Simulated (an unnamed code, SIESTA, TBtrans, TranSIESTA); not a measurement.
# BN in line between two Au chains (relaxed at zero bias, lead layers held): electron transport, part 3 of 5

Which level of theory is enough for the transmission of BN in line between two Au chains (relaxed at zero bias, lead layers held)? The current runs along the third cell vector; the first and last atoms are layers of the leads.

SIESTA 5.4.2, the unnamed code, TranSIESTA 5.4.2 and TBtrans 5.4.2; PBE, numerical atomic orbitals (DZP), PseudoDojo norm-conserving files converted to PSML; other levels are named step by step (the session's first sound run).

So far. Step 3 (The same cell by plane waves): At the Fermi level the transmission is 0.215. Step 4 (The electrode): SIESTA lists orbital radii in bohr. The longest on the lead's atoms, 6.13 bohr, is 3.24 Å, so two such orbitals overlap up to 6.49 Å; the nearest atoms of layers two apart are 10.40 Å apart. The projectors of the pseudopotentials let the Hamiltonian reach a little farther than the overlap.

### Step 5. The junction at zero bias, case PBE, DZP

This step: PBE, numerical atomic orbitals (DZP), PseudoDojo norm-conserving files converted to PSML; open system by non-equilibrium Green functions (TranSIESTA 5.4.2).

System of this step: BN in line between two Au chains as built, then relaxed. The cell holds 12 atoms: 10 Au, 1 B and 1 N. Cell: a = 9.000 Å, b = 9.000 Å, c = 28.625 Å, α = 90.0°, β = 90.0°, γ = 90.0°. Regions: left electrode layer, 3 atoms (3 Au); scattering region, 6 atoms (4 Au, 1 B and 1 N); right electrode layer, 3 atoms (3 Au). Vacuum lies along a and b. The structure's axis is c.

Now the junction itself. A periodic cycle gives a start, then the density is found from Green functions with open boundaries, summed on a complex contour that starts below the deepest valence shell.

File DEV.fdf:

```
SystemLabel DEV
NumberOfAtoms 12
NumberOfSpecies 3
%block ChemicalSpeciesLabel
  1 79 Au
  2 5 B
  3 7 N
%endblock ChemicalSpeciesLabel
LatticeConstant 1.0 Ang
%block LatticeVectors
  9.000000 0.000000 0.000000
  0.000000 9.000000 0.000000
  0.000000 0.000000 28.625000
%endblock LatticeVectors
AtomicCoordinatesFormat Ang
%block AtomicCoordinatesAndAtomicSpecies
  4.500000 4.500000 1.300000 1
  4.500000 4.500000 3.900000 1
  4.500000 4.500000 6.500000 1
  4.500000 4.500000 9.090996 1
  4.500000 4.500000 11.763520 1
  4.500000 4.500000 13.712372 2
  4.500000 4.500000 15.020248 3
  4.500000 4.500000 16.943531 1
  4.500000 4.500000 19.514649 1
  4.500000 4.500000 22.125000 1
  4.500000 4.500000 24.725000 1
  4.500000 4.500000 27.325000 1
%endblock AtomicCoordinatesAndAtomicSpecies
XC.Functional GGA
XC.Authors PBE
PAO.BasisSize DZP
PAO.EnergyShift 0.01 Ry
PAO.SplitNorm 0.15
Mesh.Cutoff 300 Ry
ElectronicTemperature 300 K
Spin non-polarized
MaxSCFIterations 200
SCF.MustConverge true
SCF.DM.Tolerance 0.002
SCF.H.Tolerance 0.03 eV
TS.SCF.DM.Tolerance 0.0001
TS.SCF.H.Tolerance 2.205e-04 Ry
SCF.Mixer.Method Pulay
SCF.Mixer.Weight 0.1
SCF.Mixer.History 10
WriteMullikenPop 1
%block kgrid.MonkhorstPack
  1 0 0 0.0
  0 1 0 0.0
  0 0 6 0.0
%endblock kgrid.MonkhorstPack
%block TS.Elecs
  Left
  Right
%endblock TS.Elecs
%block TS.Elec.Left
  HS ELEC.TSHS
  DM-init bulk
  chemical-potential Left
  semi-inf-direction -A3
  electrode-position 1
  bulk true
  Eta 0.0001 eV
  Out-of-core true
  tbt.Out-of-core false
%endblock TS.Elec.Left
%block TS.Elec.Right
  HS ELEC.TSHS
  DM-init bulk
  chemical-potential Right
  semi-inf-direction +A3
  electrode-position end -1
  bulk true
  Eta 0.0001 eV
  Out-of-core true
  tbt.Out-of-core false
%endblock TS.Elec.Right
%block TS.ChemPots
  Left
  Right
%endblock TS.ChemPots
%block TS.ChemPot.Left
  mu V/2
  contour.eq
    begin
      C-Left
      T-Left
    end
%endblock TS.ChemPot.Left
%block TS.Contour.C-Left
  part circle
  from -130.0 eV + V/2 to -10 kT + V/2
  points 40
  method g-legendre
%endblock TS.Contour.C-Left
%block TS.Contour.T-Left
  part tail
  from prev to inf
  points 10
  method g-fermi
%endblock TS.Contour.T-Left
%block TS.ChemPot.Right
  mu -V/2
  contour.eq
    begin
      C-Right
      T-Right
    end
%endblock TS.ChemPot.Right
%block TS.Contour.C-Right
  part circle
  from -130.0 eV - V/2 to -10 kT - V/2
  points 40
  method g-legendre
%endblock TS.Contour.C-Right
%block TS.Contour.T-Right
  part tail
  from prev to inf
  points 10
  method g-fermi
%endblock TS.Contour.T-Right
TS.Elecs.Neglect.Principal true
TS.Contours.Eq.Pole 2.5 eV
%block TS.Contours.nEq
  neq
%endblock TS.Contours.nEq
%block TS.Contour.nEq.neq
  part line
  from -|V|/2 - 5 kT to |V|/2 + 5 kT
  delta 0.02 eV
  method mid-rule
%endblock TS.Contour.nEq.neq
SaveElectrostaticPotential true
DM.UseSaveDM true
SolutionMethod transiesta
TS.Voltage 0 eV
TS.SCF.dQ.Converge false
TS.Contours.nEq.Eta 0.005 eV
```

Launch:

```sh
$ OMP_NUM_THREADS=1 mpirun -n 2 siesta DEV.fdf > dzp.scf0.out
```

The program printed:

```text
[set-up: chosen lines alone; mixer, timer, moment and ruler lines and repeats of a warning are left out throughout]
                           *  WELCOME TO SIESTA  *
reinit: Reading from file DEV.fdf
reinit: System Label: DEV
Semicore shell(s) with  8 electrons included in the valence for Au
# WARNING: This information might be incomplete!
siesta: System type = chain
initatomlists: Number of atoms, orbitals, and projectors:     12   216   266
redata: Spin configuration                          = none
redata: Mesh Cutoff                                 =   300.0000 Ry
redata: Max. number of SCF Iter                     =      200
Total number of electrons:   198.000000
siesta: k-grid: Number of k-points = 4
ts: Voltage                                         =    0.0000 Volts
ts: Electronic temperature                          =  300.000000 K
ts: Solution method                                 =    BTD
ts:           >> Electrodes <<
ts: >> Left
ts:   Semi-infinite direction for electrode         = negative wrt. E3
ts:   Chemical shift                                =    0.000000 eV
ts:   Electronic temperature                        =  300.000000 K
ts:   Bulk H, S in electrode region                 =    T
ts: >> Right
ts:   Semi-infinite direction for electrode         = positive wrt. E3
ts:   Chemical shift                                =    0.000000 eV
ts:   Electronic temperature                        =  300.000000 K
ts:   Bulk H, S in electrode region                 =    T
ts:            >> Residual contour <<
ts:    Number of poles                              =   16
ts:          >> Equilibrium contour <<
 Left principal cell is perfect!
 Right principal cell is perfect!
Attempting to read DM, EDM from TSDE file... Failed...
Attempting to read DM from file... Failed...
transiesta: Initialization run using siesta
InitMesh: MESH = 96 x 96 x 300 = 2764800
InitMesh: Mesh cutoff (required, used) =   300.000   303.566 Ry
[...]
iscf     Eharris(eV)        E_KS(eV)     FreeEng(eV)     dDmax    Ef(eV) dHmax(eV)
   scf:    1   -40318.153968   -40541.210780   -40541.244766  2.877164 -1.376290 37.667981
   scf:    2   -40488.985638   -40570.206188   -40570.206308  0.985566 -1.843531 63.088645
   scf:    3   -40509.019069   -40590.485080   -40590.487055  0.887650 -2.659154 37.759814
   scf:    4   -40531.332541   -40607.278731   -40607.279585  0.593906 -2.957399 33.287198
   scf:    5   -40496.971495   -40589.751062   -40589.756349  0.548151 -4.123972 52.206745
   scf:    6   -40612.829785   -40640.063128   -40640.138256  0.784819 -4.537275 10.725093
   scf:    7   -40476.317507   -40595.791406   -40595.830399  0.647345 -4.303773 51.569905
   scf:    8   -40629.971045   -40641.592781   -40641.666227  1.087717 -4.686289 16.142928
   scf:    9   -40646.406686   -40647.496957   -40647.584440  0.669379 -5.353874  8.540655
   scf:   10   -40647.984219   -40647.986362   -40648.069847  0.201543 -5.246784  6.618534
   scf:   11   -40647.991536   -40647.989117   -40648.072393  0.004603 -5.247226  6.573860
   scf:   12   -40648.852558   -40648.951163   -40649.025931  0.137812 -5.360880  2.442070
   scf:   13   -40648.890738   -40648.963207   -40649.039785  0.040267 -5.345364  3.274416
   scf:   14   -40649.254598   -40649.175473   -40649.256851  0.084039 -5.342349  1.512807
   scf:   15   -40649.216518   -40649.200535   -40649.283558  0.031584 -5.337501  0.875682
   scf:   16   -40649.158845   -40649.205297   -40649.288454  0.019313 -5.331092  0.669783
   scf:   17   -40649.215366   -40649.213960   -40649.298065  0.028260 -5.333759  0.453545
   scf:   18   -40649.217289   -40649.215821   -40649.299748  0.006588 -5.338521  0.318143
   scf:   19   -40649.215129   -40649.215898   -40649.299387  0.011811 -5.344563  0.274316
   scf:   20   -40649.218736   -40649.218087   -40649.301601  0.002496 -5.347707  0.041672
   scf:   21   -40649.217781   -40649.217981   -40649.301563  0.002090 -5.349719  0.076343
   scf:   22   -40649.218158   -40649.218133   -40649.301724  0.000760 -5.350343  0.011037
SCF Convergence by DM+H criterion
max |DM_out - DM_in|         :     0.0007599324
max |H_out - H_in|      (eV) :     0.0110373347
SCF cycle converged after 22 iterations
[...]
*  WELCOME TO TRANSIESTA  *
[...]
transiesta: Initializing bulk DM in electrodes.
[...]
transiesta: Charge distribution, target =    198.00000
Total charge                  [Q]  :    198.05997
Device                        [D]  :     83.60730
Left                          [E1] :    56.55667
Left                 / device [C1] :     0.47051
Right                         [E2] :    56.55667
Right                / device [C2] :     0.42549
Other                         [O]  :      0.44333
Excess charge                [dQ]  :  5.99706E-02
ts-q:         D        E1        C1        E2        C2         dQ
ts-q:    83.512    56.557     0.480    56.557     0.449 -0.232E-02
[...]
iscf     Eharris(eV)        E_KS(eV)     FreeEng(eV)     dDmax    Ef(eV) dHmax(eV)
[... further lines left out ...]
ts-q:    83.438    56.557     0.469    56.557     0.430 -0.106E+00
ts-scf:    7   -48040.399493   -48041.205128   -48041.205128  0.011589 -5.350343  1.618740
ts-q:    83.970    56.557     0.467    56.557     0.423  0.417E+00
ts-scf:    8   -48044.515585   -48043.563859   -48043.563859  0.050095 -5.350343  4.693703
ts-q:    83.635    56.557     0.468    56.557     0.428  0.879E-01
ts-scf:    9   -48040.745000   -48042.300974   -48042.300974  0.031269 -5.350343  0.726096
ts-q:    83.683    56.557     0.467    56.557     0.427  0.134E+00
ts-scf:   10   -48042.714833   -48042.518409   -48042.518409  0.004473 -5.350343  1.254499
ts-q:    83.605    56.557     0.468    56.557     0.428  0.571E-01
ts-scf:   11   -48041.749964   -48042.139113   -48042.139113  0.007381 -5.350343  0.346347
ts-q:    83.545    56.557     0.468    56.557     0.429 -0.178E-02
ts-scf:   12   -48041.496821   -48041.824546   -48041.824546  0.005839 -5.350343  0.382237
ts-q:    83.579    56.557     0.468    56.557     0.428  0.317E-01
ts-scf:   13   -48042.180856   -48042.005607   -48042.005607  0.003330 -5.350343  0.036554
ts-q:    83.586    56.557     0.468    56.557     0.428  0.385E-01
ts-scf:   14   -48042.076410   -48042.041337   -48042.041337  0.000662 -5.350343  0.119599
ts-q:    83.569    56.557     0.468    56.557     0.428  0.220E-01
ts-scf:   15   -48041.865039   -48041.953347   -48041.953347  0.001631 -5.350343  0.084168
ts-q:    83.581    56.557     0.468    56.557     0.428  0.339E-01
ts-scf:   16   -48042.079570   -48042.017076   -48042.017076  0.001163 -5.350343  0.061837
ts-q:    83.576    56.557     0.468    56.557     0.428  0.289E-01
ts-scf:   17   -48041.964041   -48041.990470   -48041.990470  0.000488 -5.350343  0.000673
ts-q:    83.576    56.557     0.468    56.557     0.428  0.289E-01
ts-scf:   18   -48041.989912   -48041.990189   -48041.990189  0.000025 -5.350343  0.000042
SCF Convergence by DM+H criterion
max |DM_out - DM_in|         :     0.0000254741
max |H_out - H_in|      (eV) :     0.0000417289
     Q(TS) - Q(dev)          :     0.0288546484
SCF cycle converged after 18 iterations
[...]
siesta: E_KS(eV) =           -40649.4720
[...]
Max    0.532366    constrained
[...]
Max    0.455881    constrained
[...]
transiesta: Charge distribution, target =    198.00000
Total charge                  [Q]  :    198.02885
Device                        [D]  :     83.57591
Left                          [E1] :    56.55667
Left                 / device [C1] :     0.46788
Right                         [E2] :    56.55667
Right                / device [C2] :     0.42840
Other                         [O]  :      0.44333
Excess charge                [dQ]  :  2.88546E-02
[...]
siesta: Final energy (eV):
siesta:  Band Struct. =   -6594.671222
siesta:       Kinetic =   11872.706656
siesta:       Hartree =   28997.941347
siesta:         Edftu =       0.000000
siesta:       Eso     =       0.000000
siesta:    Ext. field =       0.000000
siesta:         Exch. =   -6786.322143
siesta:         Corr. =    -410.374283
siesta:     Bulk bias =       0.000000
siesta:   Exch.-corr. =   -7196.696426
siesta:  Ion-electron =  -71257.468652
siesta:       Ion-ion =   -3065.954965
siesta:       Ekinion =       0.000000
siesta: D3 dispersion =       0.000000
siesta:         Total =  -40649.472040
ts:         E-dN  =       0.000000
ts:     Band Stru =   -2717.402223
ts:       Kinetic =    4884.913749
ts:      Ion-elec =  -71662.193894
ts:         Total =  -48041.990189
siesta:         Fermi =      -5.350343
siesta: Atomic forces (eV/Ang):
siesta:      1    0.000000    0.000000   -0.007820
siesta:      2    0.000000    0.000000   -0.100002
siesta:      3   -0.000000    0.000000    0.297605
siesta:      4    0.000000    0.000000   -0.266376
siesta:      5   -0.000000    0.000000   -0.016551
siesta:      6    0.000000    0.000000    0.075695
siesta:      7   -0.000000    0.000000   -0.055450
siesta:      8    0.000000    0.000000    0.031807
siesta:      9    0.000000    0.000000    0.455881
siesta:     10    0.000000   -0.000000   -0.532366
siesta:     11    0.000000    0.000000    0.126555
siesta:     12    0.000000    0.000000    0.006082
siesta: ----------------------------------------
siesta:    Tot    0.000000    0.000000    0.015061
[...]
WARNING: BASIS_ENTHALPY and BASIS_HARRIS_ENTHALPY files are deprecated. They will be removed in future releases.
[...]
Mulliken Atomic Populations:
Atom #   charge [q] valence [e]  Species
     1     0.000000   19.000000  Au
     2     0.000096   18.999904  Au
     3    -0.012367   19.012367  Au
     4     0.010874   18.989126  Au
     5     0.306962   18.693038  Au
     6    -0.652499    3.652499  B
     7     0.093695    4.906305  N
     8     0.258946   18.741054  Au
     9    -0.042026   19.042026  Au
    10     0.007299   18.992701  Au
    11     0.000166   18.999834  Au
    12    -0.000000   19.000000  Au
--------------------
 Total    -0.028855
[...]
dhscf: Vacuum level (max, mean) =    0.633101    0.219997 eV
[...]
Job completed
Job completed
```

Hardware: 2 MPI ranks of Arm Neoverse V2, shared host.

This step gave:

| Item | Value |
| --- | --- |
| orbitals | 216 |
| excess charge of the open region | 0.0289 e |

The open region is not held to a fixed charge; it ends 0.029 electron over neutrality, which is small.

### Step 6. T(E) at 0 V, case PBE, DZP

This step: PBE, numerical atomic orbitals (DZP), PseudoDojo norm-conserving files converted to PSML; open system by non-equilibrium Green functions (TBtrans 5.4.2).

T(E) comes from the Green function of the saved Hamiltonian with both leads attached, energy by energy.

File TBT.fdf:

```
TS.Voltage 0 eV
%block TBT.k
  1 0 0 0.0
  0 1 0 0.0
  0 0 1 0.0
%endblock TBT.k
%block TBT.Contour.line
  from -2.0125 eV to 2.0125 eV
  delta 0.025 eV
  method mid-rule
%endblock TBT.Contour.line
TBT.T.Bulk true
TBT.DOS.Gf true
TBT.T.Eig 3
TBT.Elecs.Eta 0.0001 eV
TBT.DOS.A true
TBT.Current.Orb true
%include DEV.fdf
```

Launch:

```sh
$ OMP_NUM_THREADS=1 mpirun -n 2 tbtrans TBT.fdf > dzp.tbt0.out
```

The program printed:

```text
[set-up: chosen lines alone; mixer, timer, moment and ruler lines and repeats of a warning are left out throughout]
                           *  WELCOME TO TBtrans  *
reinit: Reading from file TBT.fdf
reinit: System Label: DEV
tbt: Number of transport k-points = 1
tbt: Electronic temperature (reference)             =  300.0000 K
tbt: No applied bias
tbt:           >> Electrodes <<
tbt: >> Left
tbt:   Chemical shift                               =    0.000000 eV
tbt:   Electronic temperature                       =  300.000000 K
tbt:   Electrode self-energy imaginary Eta          =  0.1000E-03 eV
tbt: >> Right
tbt:   Chemical shift                               =    0.000000 eV
tbt:   Electronic temperature                       =  300.000000 K
tbt:   Electrode self-energy imaginary Eta          =  0.1000E-03 eV
ts:              >> TBtrans contour <<
 Left principal cell is perfect!
 Right principal cell is perfect!
Region (6): [A]-device
  [ 4 -- 9 ]
  [ 1 -- 3 ]
  [ 4 -- 5 ]
  [ 10 -- 12 ]
  [ 8 -- 9 ]
Region (4): [TRI] device region
tbt: Estimated file size of DEV.TBT.nc: 4.441 MB
[...]
Currents (ensure entire Fermi function window):
Left -> Right, V [V] / I [A]:  0.00000     V /  0.00000     A
Left -> Right, V [V] / P [W]:  0.00000     V /  0.00000     W
```

This step gave:

| Property | Result |
| --- | --- |
| transmission at the Fermi level | 0.2293 |
| open channels of the lead | 0.9996 |
| conductance | 0.4728 G₀ |
| thermopower | 92.07 μV/K |

One spin. Transmission against energy, zero at the Fermi level:

```tsv
energy (eV)	transmission
-2.000	0.551
-1.800	0.511
-1.600	0.471
-1.400	0.454
-1.200	0.525
-1.075	0.916
-1.000	0.865
-0.800	0.830
-0.600	0.907
-0.400	0.940
-0.200	0.973
-0.075	1.05
0.000	0.229
0.200	0.150
0.400	0.111
0.600	0.0894
0.800	0.0765
1.000	0.0682
1.200	0.0625
1.400	0.0583
1.600	0.0551
1.800	0.0526
2.000	0.0504
```

Mulliken DOS an atom, one spin over height of the atomic layer and energy from the Fermi level.

Values in states/eV, 22 rows by 6 columns, each cell a mean:
```
0.0 0.1 0.0 0.0 0.1 0.0
0.1 0.1 0.0 0.0 0.1 0.0
0.1 0.1 0.0 0.0 0.1 0.0
0.1 0.1 0.0 0.0 0.1 0.0
0.1 0.1 0.0 0.0 0.1 0.0
0.1 0.1 0.0 0.0 0.1 0.0
0.1 0.1 0.0 0.0 0.1 0.1
0.1 0.1 0.1 0.0 0.1 0.1
0.2 0.1 0.1 0.0 0.1 0.1
0.3 0.1 0.1 0.0 0.1 0.2
0.4 0.1 0.1 0.0 0.1 0.3
1.0 0.6 1.0 1.7 1.6 1.4
1.2 0.4 0.4 0.6 0.8 1.1
1.2 0.5 0.3 0.4 0.8 1.0
1.2 0.7 0.3 0.3 1.0 0.7
3.5 1.0 0.2 0.3 1.1 2.1
9.2 4.1 0.4 0.3 3.0 7.4
4.1 0.8 0.2 0.2 1.4 5.8
1.1 0.3 0.1 0.2 0.3 0.9
1.0 0.3 0.1 0.2 0.3 1.0
0.9 0.3 0.1 0.2 0.2 1.1
0.8 0.3 0.1 0.2 0.2 1.1
```
Columns: height of the atomic layer (Å) from 9.09 to 19.5 (not evenly spaced); rows upwards: energy from the Fermi level (eV) from -2 to 2.

One spin. Open channels of the lead against energy, zero at the Fermi level:

```tsv
energy (eV)	open channels of the lead
-2.000	3.00
-1.900	3.00
-1.800	3.00
-1.700	3.00
-1.600	3.00
-1.500	3.00
-1.400	3.00
-1.300	3.00
-1.200	3.00
-1.100	4.99
-1.000	5.99
-0.900	5.99
-0.800	5.99
-0.700	4.00
-0.600	4.00
-0.500	4.00
-0.400	4.00
-0.300	4.00
-0.200	4.00
-0.100	3.00
0.000	1.000
0.100	1.000
0.200	1.000
0.300	1.000
0.400	1.000
0.500	1.000
0.600	1.000
0.700	1.000
0.800	1.000
0.900	1.000
1.000	1.000
1.100	1.000
1.200	1.000
1.300	1.000
1.400	1.000
1.500	1.000
1.600	1.000
1.700	1.000
1.800	1.000
1.900	1.000
2.000	1.000
```

The eigenchannel transmission by energy, zero at the Fermi level:

```tsv
energy (eV)	channel 1	channel 2	channel 3
-2.000	0.243	0.243	0.0642
-1.800	0.222	0.222	0.0675
-1.600	0.198	0.198	0.0757
-1.400	0.178	0.178	0.0978
-1.200	0.194	0.166	0.166
-1.000	0.543	0.161	0.161
-0.800	0.497	0.167	0.167
-0.600	0.538	0.184	0.184
-0.400	0.495	0.223	0.223
-0.200	0.367	0.303	0.303
0.000	0.229	7.4e-6	7.4e-6
0.200	0.150	6.1e-10	6.1e-10
0.400	0.111	3.8e-11	3.8e-11
0.600	0.0894	6.5e-12	6.5e-12
0.800	0.0765	1.8e-12	1.8e-12
1.000	0.0682	6.8e-13	6.8e-13
1.200	0.0625	3.2e-13	3.2e-13
1.400	0.0583	1.8e-13	1.8e-13
1.600	0.0551	1.1e-13	1.1e-13
1.800	0.0526	8.3e-14	8.3e-14
2.000	0.0504	6.7e-14	6.7e-14
```

The conductance is 0.473 G0. That is a thermal mean; T at the Fermi level itself gives 0.229 G0. By hand: With G0 = 2e²/h = 77.48 µS, G = 0.473 × 77.48 µS = 36.6 µS, a resistance of 27.3 kΩ.

### Step 7. Self-consistent junction, 0 V, case periodic cell

This step: PBE, numerical atomic orbitals (DZP), PseudoDojo norm-conserving files converted to PSML; periodic run of the junction (SIESTA 5.4.2).

Changed here: periodic cell. A periodic run needs no contour and no self-energies in its cycle; at zero bias it agrees with the open one where the leads screen well.

DEV.fdf: that of step 5 with these lines changed.

```diff
@@ -39,6 +39,4 @@
 SCF.MustConverge true
-SCF.DM.Tolerance 0.002
-SCF.H.Tolerance 0.03 eV
-TS.SCF.DM.Tolerance 0.0001
-TS.SCF.H.Tolerance 2.205e-04 Ry
+SCF.DM.Tolerance 0.0001
+SCF.H.Tolerance 0.001 eV
 SCF.Mixer.Method Pulay
@@ -135,5 +133,3 @@
 DM.UseSaveDM true
-SolutionMethod transiesta
-TS.Voltage 0 eV
-TS.SCF.dQ.Converge false
-TS.Contours.nEq.Eta 0.005 eV
+SolutionMethod diagon
+TS.HS.Save true
```

Launch:

```sh
$ OMP_NUM_THREADS=1 mpirun -n 2 siesta DEV.fdf > periodic.scf0.out
```

The program printed:

```text
[...]
initatomlists: Number of atoms, orbitals, and projectors:     12   216   266
siesta: k-grid: Number of k-points = 4
Attempting to read DM from file... Failed...
InitMesh: MESH = 96 x 96 x 300 = 2764800
[...]
iscf     Eharris(eV)        E_KS(eV)     FreeEng(eV)     dDmax    Ef(eV) dHmax(eV)
[...]
scf:   33   -40649.218128   -40649.218144   -40649.301733  0.000343 -5.384757  0.000937
   scf:   34   -40649.218097   -40649.218122   -40649.301730  0.000341 -5.384905  0.009901
   scf:   35   -40649.218146   -40649.218136   -40649.301733  0.000242 -5.385021  0.001984
   scf:   36   -40649.218127   -40649.218132   -40649.301733  0.000088 -5.385033  0.000430
[...]
SCF Convergence by DM+H criterion
max |DM_out - DM_in|         :     0.0000878982
max |H_out - H_in|      (eV) :     0.0004298770
SCF cycle converged after 36 iterations
siesta:         Total =  -40649.218132
siesta:         Fermi =      -5.385033
dhscf: Vacuum level (max, mean) =    0.608184    0.171958 eV
Job completed
```

Counted from each run's Fermi level, the end layer's on-site energies lie 0.028 eV from those of the bulk electrode, a small step on average.

(Continued in part 4 of 5.)

[Logs are printed without paths, hosts, clocks, repeated set-up lines and the standing remarks that a program may print on its own settings, such as how far it seeks lower states.]

[Hosts, paths, dates, database ids (printed as entryN), source tags and the programs' standing remarks are cut or masked in the printed files.]

[The hand estimate by Mott's formula is printed only where it lies within 25 % of the full integral.]
